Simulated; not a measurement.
```json
{"subject": "3-layer 1T-IrS2 (AA) in a perpendicular field", "lattice_ang": [[3.4737, 0.0, 0.0], [-1.7368, 3.0083, -0.0], [0.0, 0.0, 29.5682]], "atoms": [["S", 0.6667, 0.3333, 0.3044], ["Ir", 0.0, 0.0, 0.3448], ["S", 0.3333, 0.6667, 0.3868], ["S", 0.6667, 0.3333, 0.459], ["Ir", 1.0, 1.0, 0.5], ["S", 0.3333, 0.6667, 0.541], ["S", 0.6667, 0.3333, 0.6132], ["Ir", 1.0, 1.0, 0.6552], ["S", 0.3333, 0.6667, 0.6956]], "method": "plane-wave DFT, PBEsol-D3(BJ), built-in PAW (and 2 further levels or steps)", "program": "unnamed code", "settings_of_one_run": "cutoff 420 eV, 18×18×1 k-mesh, smearing width 0.02585 eV, 3 layers, stack 3-layer 1T-IrS2 (AA), PAW set soft 2", "cost": "11 runs, 12 min in all on 4 threads of Arm Neoverse V1, shared host (the runs of this entry)", "notes": "The program’s warnings: xc potential rough in thin density. There is no gap over 0.03 eV, with or without the field. The first relaxation ran with spin and lost its moment, and the later runs have none; other magnetic states were not tried. Spin-orbit coupling is left out, which matters for the bands of elements this heavy.", "results": {"gap_without_field": "none", "work_function_upper_face": "5.71 eV", "equivalent_conductor_thickness_atoms_held": "13.7 Å", "equivalent_conductor_thickness_atoms_relaxed": "13.8 Å"}}
```

[Logs are printed without paths, hosts, clocks, repeated set-up lines and the standing remarks that a program may print on its own settings, such as how far it seeks lower states.]

[Hosts, paths, dates, database ids (printed as entryN), source tags and the programs' standing remarks are cut or masked in the printed files.]

[Maps of the electrostatic potential energy from the program leave out the sawtooth potential of an applied field or a dipole correction, so their vacuum need not be flat; planar profiles and work functions include it.]
